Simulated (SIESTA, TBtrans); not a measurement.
# 5 atomic layers of InP(001), P-terminated, between Al(100) leads (relaxed at zero bias, lead layers held): electron transport, first of a series, part 2 of 3

How does the conductance change along a series of junctions, the first being 5 atomic layers of InP(001), P-terminated, between Al(100) leads (relaxed at zero bias, lead layers held)? The current runs along the third cell vector; the first and last atoms are layers of the leads.

SIESTA 5.4.2 and TBtrans 5.4.2; PBE, numerical atomic orbitals (DZP), PseudoDojo norm-conserving files converted to PSML; Green functions with half-infinite leads (the session's first sound run).

So far. Step 2 (Relaxation with the leads held): The path lists 8 of the run's 9 geometries; the energy of the last one is missing from the table. From the first geometry to the last the energy changes by -1.16 eV. Step 3 (Bulk run of the lead): SIESTA lists orbital radii in bohr. The longest on the lead's atoms, 7.97 bohr, is 4.22 Å, so two such orbitals overlap up to 8.43 Å; the nearest atoms of layers two apart are 10.30 Å apart.

**4. Self-consistent junction, 0 V, 31 atoms, case layers 5**

This step: PBE, numerical atomic orbitals (DZP), PseudoDojo norm-conserving files converted to PSML; periodic run of the junction (SIESTA 5.4.2).

System of this step: 5 atomic layers of InP(001), P-terminated, between Al(100) leads as built, then relaxed. The cell holds 31 atoms: 26 Al, 3 P and 2 In. Its edges and angles: a = 4.040 Å, b = 4.040 Å, c = 32.863 Å, α = 90.0°, β = 90.0°, γ = 90.0°. Regions: left electrode layer, 8 atoms (8 Al); scattering region, 15 atoms (10 Al, 3 P and 2 In); right electrode layer, 8 atoms (8 Al). The structure's axis is c.

The junction runs as a periodic cell, and its Hamiltonian is saved for the transmission.

Contents of DEV.fdf:

```
SystemLabel DEV
NumberOfAtoms 31
NumberOfSpecies 3
%block ChemicalSpeciesLabel
  1 13 Al
  2 15 P
  3 49 In
%endblock ChemicalSpeciesLabel
LatticeConstant 1.0 Ang
%block LatticeVectors
  4.040000 0.000000 0.000000
  0.000000 4.040000 0.000000
  0.000000 0.000000 32.862575
%endblock LatticeVectors
AtomicCoordinatesFormat Ang
%block AtomicCoordinatesAndAtomicSpecies
  0.000000 0.000000 1.010000 1
  2.020000 2.020000 1.010000 1
  2.020000 0.000000 3.030000 1
  0.000000 2.020000 3.030000 1
  0.000000 0.000000 5.050000 1
  2.020000 2.020000 5.050000 1
  2.020000 0.000000 7.070000 1
  0.000000 2.020000 7.070000 1
  0.000000 0.000000 8.905596 1
  2.020000 2.020000 8.999036 1
  2.020000 0.000000 10.772426 1
  0.000000 2.020000 10.890912 1
  0.000000 0.000000 12.308517 2
  2.020000 0.000000 13.939649 3
  2.020000 2.020000 15.426810 2
  0.000000 2.020000 16.917338 3
  -0.000000 0.000000 18.552443 2
  2.020000 -0.000000 19.982649 1
  -0.000000 2.020000 20.109201 1
  0.000000 0.000000 22.002433 1
  2.020000 2.020000 21.896237 1
  2.020000 0.000000 23.903912 1
  -0.000000 2.020000 23.890666 1
  0.000000 0.000000 25.792575 1
  2.020000 2.020000 25.792575 1
  2.020000 0.000000 27.812575 1
  0.000000 2.020000 27.812575 1
  0.000000 0.000000 29.832575 1
  2.020000 2.020000 29.832575 1
  2.020000 0.000000 31.852575 1
  0.000000 2.020000 31.852575 1
%endblock AtomicCoordinatesAndAtomicSpecies
XC.Functional GGA
XC.Authors PBE
PAO.BasisSize DZP
PAO.EnergyShift 0.01 Ry
PAO.SplitNorm 0.15
Mesh.Cutoff 250 Ry
ElectronicTemperature 300 K
Spin non-polarized
MaxSCFIterations 200
SCF.MustConverge true
SCF.DM.Tolerance 0.0001
SCF.H.Tolerance 0.001 eV
SCF.Mixer.Method Pulay
SCF.Mixer.Weight 0.05
SCF.Mixer.History 10
WriteMullikenPop 1
%block kgrid.MonkhorstPack
  6 0 0 0.0
  0 6 0 0.0
  0 0 2 0.0
%endblock kgrid.MonkhorstPack
%block TS.Elecs
  Left
  Right
%endblock TS.Elecs
%block TS.Elec.Left
  HS ELEC.TSHS
  DM-init bulk
  chemical-potential Left
  semi-inf-direction -A3
  electrode-position 1
  bulk true
  Eta 0.0001 eV
  Out-of-core true
  tbt.Out-of-core false
%endblock TS.Elec.Left
%block TS.Elec.Right
  HS ELEC.TSHS
  DM-init bulk
  chemical-potential Right
  semi-inf-direction +A3
  electrode-position end -1
  bulk true
  Eta 0.0001 eV
  Out-of-core true
  tbt.Out-of-core false
%endblock TS.Elec.Right
%block TS.ChemPots
  Left
  Right
%endblock TS.ChemPots
%block TS.ChemPot.Left
  mu V/2
  contour.eq
    begin
      C-Left
      T-Left
    end
%endblock TS.ChemPot.Left
%block TS.Contour.C-Left
  part circle
  from -40.0 eV + V/2 to -10 kT + V/2
  points 25
  method g-legendre
%endblock TS.Contour.C-Left
%block TS.Contour.T-Left
  part tail
  from prev to inf
  points 10
  method g-fermi
%endblock TS.Contour.T-Left
%block TS.ChemPot.Right
  mu -V/2
  contour.eq
    begin
      C-Right
      T-Right
    end
%endblock TS.ChemPot.Right
%block TS.Contour.C-Right
  part circle
  from -40.0 eV - V/2 to -10 kT - V/2
  points 25
  method g-legendre
%endblock TS.Contour.C-Right
%block TS.Contour.T-Right
  part tail
  from prev to inf
  points 10
  method g-fermi
%endblock TS.Contour.T-Right
TS.Elecs.Neglect.Principal true
TS.Contours.Eq.Pole 2.5 eV
%block TS.Contours.nEq
  neq
%endblock TS.Contours.nEq
%block TS.Contour.nEq.neq
  part line
  from -|V|/2 - 5 kT to |V|/2 + 5 kT
  delta 0.02 eV
  method mid-rule
%endblock TS.Contour.nEq.neq
Diag.ParallelOverK true
SaveElectrostaticPotential true
DM.UseSaveDM true
SolutionMethod diagon
TS.HS.Save true
```

Started as:

```
$ OMP_NUM_THREADS=1 mpirun -n 4 siesta DEV.fdf > s0.scf0.out
```

The log of the run:

```text
[set-up: chosen lines alone; mixer, timer, moment and ruler lines and repeats of a warning are left out throughout]
                           *  WELCOME TO SIESTA  *
reinit: Reading from file DEV.fdf
reinit: System Label: DEV
Semicore shell(s) with 10 electrons included in the valence for In
# WARNING: This information might be incomplete!
siesta: System type = bulk
initatomlists: Number of atoms, orbitals, and projectors:     31   413   558
redata: Spin configuration                          = none
redata: Mesh Cutoff                                 =   250.0000 Ry
redata: Max. number of SCF Iter                     =      200
Total number of electrons:   119.000000
siesta: k-grid: Number of k-points = 46
Attempting to read DM from file... Failed...
InitMesh: MESH = 40 x 40 x 320 = 512000
InitMesh: Mesh cutoff (required, used) =   250.000   262.059 Ry
[...]
iscf     Eharris(eV)        E_KS(eV)     FreeEng(eV)     dDmax    Ef(eV) dHmax(eV)
   scf:    1    -5613.225631    -5776.999609    -5777.013006  1.783212 -4.452399 45.197694
   scf:    2    -4360.087117    -5401.005751    -5401.032461  0.363165 -4.308830126.452278
   scf:    3    -5752.737792    -5812.564250    -5812.582711  0.281511 -4.343709 15.574220
   scf:    4    -5807.024873    -5812.757732    -5812.776956  0.028654 -4.327234 11.464950
   scf:    5    -5816.289548    -5815.993963    -5816.012767  0.020538 -4.317241  5.280194
   scf:    6    -5816.647166    -5816.427237    -5816.446615  0.032069 -4.308563  2.279723
   scf:    7    -5816.701758    -5816.665600    -5816.685173  0.027593 -4.319685  3.652298
   scf:    8    -5816.763918    -5816.850253    -5816.870403  0.034297 -4.320529  1.744488
   scf:    9    -5815.940047    -5816.677759    -5816.697630  0.019598 -4.342510  3.940140
   scf:   10    -5817.029191    -5816.944512    -5816.964707  0.015129 -4.337843  0.897698
   scf:   11    -5816.953434    -5816.957114    -5816.977583  0.012258 -4.342462  0.347803
   scf:   12    -5816.923440    -5816.947340    -5816.967856  0.003392 -4.343832  0.807803
   scf:   13    -5816.965628    -5816.961864    -5816.982288  0.003105 -4.346377  0.119874
   scf:   14    -5816.963434    -5816.962718    -5816.983170  0.002109 -4.348639  0.059628
   scf:   15    -5816.963205    -5816.963015    -5816.983484  0.000978 -4.349989  0.021161
   scf:   16    -5816.963162    -5816.963095    -5816.983583  0.000587 -4.350720  0.012897
   scf:   17    -5816.963122    -5816.963113    -5816.983610  0.000231 -4.350932  0.011040
   scf:   18    -5816.963123    -5816.963128    -5816.983632  0.000370 -4.351236  0.024417
   scf:   19    -5816.963145    -5816.963142    -5816.983658  0.000281 -4.351355  0.003238
   scf:   20    -5816.963144    -5816.963144    -5816.983668  0.000233 -4.351492  0.001738
   scf:   21    -5816.963141    -5816.963142    -5816.983672  0.000149 -4.351581  0.002572
   scf:   22    -5816.963142    -5816.963142    -5816.983672  0.000033 -4.351585  0.002222
   scf:   23    -5816.963138    -5816.963140    -5816.983675  0.000187 -4.351632  0.000777
   scf:   24    -5816.963140    -5816.963140    -5816.983675  0.000025 -4.351629  0.000499
SCF Convergence by DM+H criterion
max |DM_out - DM_in|         :     0.0000250079
max |H_out - H_in|      (eV) :     0.0004994545
SCF cycle converged after 24 iterations
[...]
siesta: E_KS(eV) =            -5816.9631
[...]
Max    0.596313    constrained
[...]
siesta: Final energy (eV):
siesta:  Band Struct. =   -1312.874899
siesta:       Kinetic =    3090.983894
siesta:       Hartree =    4822.696676
siesta:         Edftu =       0.000000
siesta:       Eso     =       0.000000
siesta:    Ext. field =       0.000000
siesta:         Exch. =   -1833.497608
siesta:         Corr. =    -196.830640
siesta:     Bulk bias =       0.000000
siesta:   Exch.-corr. =   -2030.328248
siesta:  Ion-electron =  -12462.013787
siesta:       Ion-ion =     761.698324
siesta:       Ekinion =       0.000000
siesta: D3 dispersion =       0.000000
siesta:         Total =   -5816.963140
siesta:         Fermi =      -4.351629
siesta: Atomic forces (eV/Ang):
siesta:      1    0.000000    0.000000    0.040938
siesta:      2    0.000000   -0.000000    0.067016
siesta:      3   -0.000000   -0.000000   -0.005078
siesta:      4    0.000000    0.000000   -0.061671
siesta:      5    0.000000   -0.000000   -0.141062
siesta:      6   -0.000000   -0.000000    0.004228
siesta:      7    0.000000   -0.000000   -0.519502
siesta:      8   -0.000000    0.000000   -0.596313
siesta:      9    0.000000    0.000000   -0.042361
siesta:     10    0.000000   -0.000000    0.176404
siesta:     11    0.000000   -0.000000   -0.353612
siesta:     12    0.000000   -0.000000   -0.177497
siesta:     13    0.000000   -0.000000    0.560356
siesta:     14    0.000000   -0.000000    0.321243
siesta:     15   -0.000000   -0.000000    0.018506
siesta:     16    0.000000   -0.000000   -0.277118
siesta:     17    0.000000    0.000000   -0.420466
siesta:     18   -0.000000    0.000000    0.245457
siesta:     19    0.000000   -0.000000    0.406800
siesta:     20    0.000000    0.000000    0.090518
siesta:     21    0.000000    0.000000   -0.089306
siesta:     22    0.000000   -0.000000   -0.114434
siesta:     23   -0.000000    0.000000   -0.091142
siesta:     24    0.000000   -0.000000    0.508800
siesta:     25    0.000000    0.000000    0.380368
siesta:     26    0.000000   -0.000000    0.090912
siesta:     27    0.000000    0.000000    0.032292
siesta:     28    0.000000   -0.000000   -0.007565
siesta:     29   -0.000000    0.000000   -0.029110
siesta:     30    0.000000   -0.000000   -0.002897
siesta:     31    0.000000   -0.000000   -0.019526
siesta: ----------------------------------------
siesta:    Tot    0.000000   -0.000000   -0.004823
[...]
WARNING: BASIS_ENTHALPY and BASIS_HARRIS_ENTHALPY files are deprecated. They will be removed in future releases.
[...]
Mulliken Atomic Populations:
Atom #   charge [q] valence [e]  Species
     1    -0.003159    3.003159  Al
     2    -0.003527    3.003527  Al
     3    -0.005325    3.005325  Al
     4    -0.004918    3.004918  Al
     5    -0.004812    3.004812  Al
     6    -0.016232    3.016232  Al
     7     0.043603    2.956397  Al
     8     0.030085    2.969915  Al
     9     0.141126    2.858874  Al
    10     0.013367    2.986633  Al
    11    -0.052499    3.052499  Al
    12    -0.205028    3.205028  Al
    13     0.184558    4.815442  P
    14    -0.205110   13.205110  In
    15     0.172237    4.827763  P
    16    -0.206687   13.206687  In
    17     0.188331    4.811669  P
    18    -0.202371    3.202371  Al
    19    -0.050975    3.050975  Al
    20     0.114301    2.885699  Al
    21    -0.001480    3.001480  Al
    22     0.030413    2.969587  Al
    23     0.052037    2.947963  Al
    24     0.024487    2.975513  Al
    25     0.012692    2.987308  Al
    26    -0.014140    3.014140  Al
    27    -0.017109    3.017109  Al
    28    -0.004116    3.004116  Al
    29    -0.004852    3.004852  Al
    30    -0.002451    3.002451  Al
    31    -0.002445    3.002445  Al
--------------------
 Total     0.000000
[...]
Job completed
Job completed
```

The job ended after 3 min (4 MPI ranks of Arm Neoverse V1, shared host; peak memory 1.6 GiB).

This step gave:

- free energy: -5816.9837 eV
- Fermi energy: -4.352 eV
- orbitals: 413
- lead step: -0.07416 eV

This run is periodic; the leads' self-energies come in only at the next step. Counted from each run's Fermi level, the end layer's on-site energies lie 0.074 eV from those of the bulk electrode, a step that scatters a little. The largest force on an atom between the electrode layers is 0.56 eV/Å.

**5. T(E) at 0 V, 31 atoms, case layers 5**

This step: PBE, numerical atomic orbitals (DZP), PseudoDojo norm-conserving files converted to PSML; Hamiltonian of the periodic cell between leads' self-energies (TBtrans 5.4.2).

With the Hamiltonian fixed, the transmission follows on an energy grid along the real axis; no further self-consistency is needed.

Contents of TBT.fdf:

```
TS.Voltage 0 eV
TBT.HS DEV.TSHS
%block TBT.k
  12 0 0 0.0
  0 12 0 0.0
  0 0 1 0.0
%endblock TBT.k
%block TBT.Contour.line
  from -1.02 eV to 1.02 eV
  delta 0.04 eV
  method mid-rule
%endblock TBT.Contour.line
TBT.T.Bulk true
TBT.DOS.Gf true
TBT.T.Eig 0
TBT.Elecs.Eta 0.0001 eV
%include DEV.fdf
```

Started as:

```
$ OMP_NUM_THREADS=1 mpirun -n 4 tbtrans TBT.fdf > s0.tbt0.out
```

The log of the run:

```text
[set-up: chosen lines alone; mixer, timer, moment and ruler lines and repeats of a warning are left out throughout]
                           *  WELCOME TO TBtrans  *
reinit: Reading from file TBT.fdf
reinit: System Label: DEV
tbt: Number of transport k-points = 74
tbt: Electronic temperature (reference)             =  300.0000 K
tbt: No applied bias
tbt:           >> Electrodes <<
tbt: >> Left
tbt:   Chemical shift                               =    0.000000 eV
tbt:   Electronic temperature                       =  300.000000 K
tbt:   Electrode self-energy imaginary Eta          =  0.1000E-03 eV
tbt: >> Right
tbt:   Chemical shift                               =    0.000000 eV
tbt:   Electronic temperature                       =  300.000000 K
tbt:   Electrode self-energy imaginary Eta          =  0.1000E-03 eV
ts:              >> TBtrans contour <<
 Left principal cell is perfect!
 Right principal cell is perfect!
Region (15): [A]-device
  [ 9 -- 23 ]
  [ 1 -- 8 ]
  [ 9 -- 14 ]
  [ 24 -- 31 ]
  [ 17 -- 23 ]
Region (3): [TRI] device region
tbt: [memory] sum of electrode and sparse: 22.890 MB
tbt: Estimated file size of DEV.TBT.nc: 5.997 MB
[...]
Currents (ensure entire Fermi function window):
Left -> Right, V [V] / I [A]:  0.00000     V /  0.00000     A
Left -> Right, V [V] / P [W]:  0.00000     V /  0.00000     W
```

Wall time 2.2 min (4 MPI ranks); peak memory 0.26 GiB.

This step gave:

```
transmission at the Fermi level : 0.4263
open channels of the lead       : 3.173
conductance                     : 0.4310 G₀
conductance per area            : 2.05e14 S/m²
thermopower                     : -5.603 μV/K
```

One spin. The transmission by energy, zero at the Fermi level:

| energy (eV) | transmission |
| --- | --- |
| -1.000 | 0.249 |
| -0.960 | 0.258 |
| -0.880 | 0.243 |
| -0.840 | 0.222 |
| -0.800 | 0.217 |
| -0.720 | 0.225 |
| -0.680 | 0.226 |
| -0.640 | 0.228 |
| -0.560 | 0.276 |
| -0.520 | 0.283 |
| -0.440 | 0.290 |
| -0.400 | 0.313 |
| -0.360 | 0.336 |
| -0.280 | 0.377 |
| -0.240 | 0.392 |
| -0.200 | 0.392 |
| -0.120 | 0.401 |
| -0.080 | 0.416 |
| -0.040 | 0.420 |
| 0.000 | 0.426 |
| 0.040 | 0.436 |
| 0.080 | 0.480 |
| 0.120 | 0.497 |
| 0.200 | 0.505 |
| 0.240 | 0.533 |
| 0.280 | 0.594 |
| 0.360 | 0.563 |
| 0.400 | 0.604 |
| 0.440 | 0.587 |
| 0.520 | 0.627 |
| 0.560 | 0.645 |
| 0.640 | 0.715 |
| 0.680 | 0.726 |
| 0.720 | 0.761 |
| 0.800 | 0.786 |
| 0.840 | 0.756 |
| 0.880 | 0.785 |
| 0.920 | 0.796 |
| 0.960 | 0.787 |
| 1.000 | 0.770 |

At the mean Fermi level; k in fractions of b1, b2. Transmission by k, the first 40 of 74 rows:

| k1 | k2 | weight | t |
| --- | --- | --- | --- |
| -0.4167 | 0 | 0.01389 | 0.1902 |
| -0.3333 | 0 | 0.01389 | 0.3611 |
| -0.25 | 0 | 0.01389 | 0.4554 |
| -0.1667 | 0 | 0.01389 | 0.6622 |
| -0.08333 | 0 | 0.01389 | 0.4764 |
| 0 | 0 | 0.006944 | 0.6519 |
| 0.5 | 0 | 0.006944 | 1.84e-4 |
| -0.4167 | 0.08333 | 0.01389 | 0.0143 |
| -0.3333 | 0.08333 | 0.01389 | 0.1287 |
| -0.25 | 0.08333 | 0.01389 | 0.08026 |
| -0.1667 | 0.08333 | 0.01389 | 0.4439 |
| -0.08333 | 0.08333 | 0.01389 | 0.5515 |
| 0 | 0.08333 | 0.01389 | 0.3351 |
| 0.08333 | 0.08333 | 0.01389 | 0.5515 |
| 0.1667 | 0.08333 | 0.01389 | 0.4439 |
| 0.25 | 0.08333 | 0.01389 | 0.08026 |
| 0.3333 | 0.08333 | 0.01389 | 0.1287 |
| 0.4167 | 0.08333 | 0.01389 | 0.0143 |
| 0.5 | 0.08333 | 0.01389 | 0.9316 |
| -0.4167 | 0.1667 | 0.01389 | 0.4007 |
| -0.3333 | 0.1667 | 0.01389 | 0.7122 |
| -0.25 | 0.1667 | 0.01389 | 0.4514 |
| -0.1667 | 0.1667 | 0.01389 | 0.452 |
| -0.08333 | 0.1667 | 0.01389 | 0.5565 |
| 0 | 0.1667 | 0.01389 | 0.5694 |
| 0.08333 | 0.1667 | 0.01389 | 0.5565 |
| 0.1667 | 0.1667 | 0.01389 | 0.452 |
| 0.25 | 0.1667 | 0.01389 | 0.4514 |
| 0.3333 | 0.1667 | 0.01389 | 0.7122 |
| 0.4167 | 0.1667 | 0.01389 | 0.4007 |
| 0.5 | 0.1667 | 0.01389 | 0.1225 |
| -0.4167 | 0.25 | 0.01389 | 0.4734 |
| -0.3333 | 0.25 | 0.01389 | 0.755 |
| -0.25 | 0.25 | 0.01389 | 0.6571 |
| -0.1667 | 0.25 | 0.01389 | 0.4743 |
| -0.08333 | 0.25 | 0.01389 | 0.09017 |
| 0 | 0.25 | 0.01389 | 0.4541 |
| 0.08333 | 0.25 | 0.01389 | 0.09017 |
| 0.1667 | 0.25 | 0.01389 | 0.4743 |
| 0.25 | 0.25 | 0.01389 | 0.6571 |

Mulliken DOS an atom, one spin over height of the atomic layer and energy from the Fermi level.

Values in states/eV, 22 rows by 10 columns, each cell a mean:
```
0.174 0.233 0.208 0.211 0.139 0.212 0.204 0.218 0.201 0.181
0.194 0.245 0.202 0.202 0.132 0.202 0.196 0.224 0.222 0.199
0.207 0.274 0.212 0.203 0.132 0.204 0.205 0.259 0.259 0.227
0.190 0.257 0.202 0.186 0.116 0.187 0.200 0.252 0.237 0.199
0.181 0.256 0.198 0.175 0.108 0.173 0.191 0.241 0.218 0.181
0.162 0.239 0.190 0.184 0.139 0.210 0.200 0.247 0.204 0.171
0.153 0.232 0.185 0.172 0.116 0.174 0.186 0.232 0.190 0.156
0.164 0.235 0.194 0.182 0.129 0.180 0.186 0.233 0.197 0.160
0.154 0.225 0.184 0.178 0.126 0.174 0.177 0.211 0.183 0.158
0.149 0.208 0.178 0.164 0.108 0.159 0.165 0.199 0.173 0.149
0.150 0.200 0.157 0.144 0.098 0.147 0.160 0.195 0.179 0.161
0.178 0.233 0.182 0.155 0.103 0.170 0.217 0.261 0.232 0.213
0.176 0.218 0.152 0.124 0.081 0.121 0.142 0.190 0.187 0.181
0.160 0.198 0.142 0.119 0.076 0.110 0.126 0.184 0.188 0.174
0.151 0.192 0.138 0.114 0.073 0.105 0.122 0.181 0.180 0.159
0.141 0.172 0.119 0.099 0.070 0.102 0.124 0.179 0.176 0.153
0.156 0.211 0.162 0.125 0.071 0.120 0.151 0.199 0.183 0.152
0.152 0.179 0.130 0.106 0.069 0.102 0.127 0.177 0.182 0.156
0.154 0.173 0.119 0.088 0.062 0.087 0.118 0.171 0.184 0.151
0.179 0.192 0.127 0.087 0.061 0.085 0.126 0.192 0.208 0.168
0.187 0.212 0.145 0.096 0.066 0.098 0.149 0.212 0.206 0.158
0.184 0.196 0.138 0.093 0.069 0.088 0.130 0.173 0.189 0.156
```
Columns: height of the atomic layer (Å) from 8.95 to 23.9 (not evenly spaced); rows upwards: energy from the Fermi level (eV) from -1 to 1.

One spin. The open channels of the lead by energy, zero at the Fermi level:

| energy (eV) | open channels of the lead |
| --- | --- |
| -1.000 | 3.09 |
| -0.960 | 3.14 |
| -0.880 | 3.14 |
| -0.840 | 3.09 |
| -0.800 | 3.09 |
| -0.720 | 3.03 |
| -0.680 | 3.03 |
| -0.640 | 3.03 |
| -0.560 | 3.01 |
| -0.520 | 3.01 |
| -0.440 | 3.01 |
| -0.400 | 3.06 |
| -0.360 | 3.12 |
| -0.280 | 3.14 |
| -0.240 | 3.20 |
| -0.200 | 3.26 |
| -0.120 | 3.26 |
| -0.080 | 3.31 |
| -0.040 | 3.31 |
| 0.000 | 3.17 |
| 0.040 | 3.23 |
| 0.080 | 3.23 |
| 0.120 | 3.17 |
| 0.200 | 3.13 |
| 0.240 | 3.13 |
| 0.280 | 3.19 |
| 0.360 | 3.35 |
| 0.400 | 3.35 |
| 0.440 | 3.30 |
| 0.520 | 3.55 |
| 0.560 | 3.55 |
| 0.640 | 3.60 |
| 0.680 | 3.60 |
| 0.720 | 3.66 |
| 0.800 | 3.60 |
| 0.840 | 3.49 |
| 0.880 | 3.55 |
| 0.960 | 3.60 |
| 1.000 | 3.66 |

One spin; device region. Density of states, device against energy, zero at the Fermi level; read off at these points:

energy (eV), density of states, device (states/eV) and a bar from the least value:
```
   -1.000       2.34 #####
   -0.920       2.50 ########
   -0.880       2.58 #########
   -0.800       2.39 ######
   -0.720       2.16 ##
   -0.640       2.15 #
   -0.600       2.29 ####
   -0.520       2.52 ########
   -0.440       2.08 
   -0.360       2.17 ##
   -0.320       2.23 ###
   -0.240       2.33 #####
   -0.160       2.29 ####
   -0.120       2.58 #########
   -0.080       3.66 ##############################
   -0.040       2.82 ##############
    0.000       2.57 #########
    0.040       2.40 ######
    0.120       2.50 ########
    0.160       2.54 #########
    0.240       2.63 ##########
    0.280       2.96 #################
    0.320       2.86 ###############
    0.360       2.76 #############
    0.440       2.72 ############
    0.480       3.33 ########################
    0.520       2.72 ############
    0.600       2.93 ################
    0.640       3.29 #######################
    0.720       3.12 ####################
    0.800       3.64 ##############################
    0.880       3.10 ###################
    0.920       3.09 ###################
    1.000       2.94 ################
```

The conductance is 0.431 G0. By hand: With G0 = 2e²/h = 77.48 µS, G = 0.431 × 77.48 µS = 33.4 µS, a resistance of 29.9 kΩ a cell. Mott's formula S = −(π²k²T/3e) d ln T/dE has the factor 7.33 µV/K × eV at 300 K; T(−0.05 eV) = 0.4188 and T(+0.05 eV) = 0.4467 give a slope of 0.644 per eV and S ≈ -4.72 µV/K, against -5.60 from the full integral. Per area that is a resistance of 0.00489 Ω µm², or 4.24 fΩ m² once the contact resistance of the lead's 3.234 channels (thermal mean) is taken off.

(Part 2 of 3 ends here.)

[Logs are printed without paths, hosts, clocks, repeated set-up lines and the standing remarks that a program may print on its own settings, such as how far it seeks lower states.]

[Hosts, paths, dates, database ids (printed as entryN), source tags and the programs' standing remarks are cut or masked in the printed files.]

[The hand estimate by Mott's formula is printed only where it lies within 25 % of the full integral.]
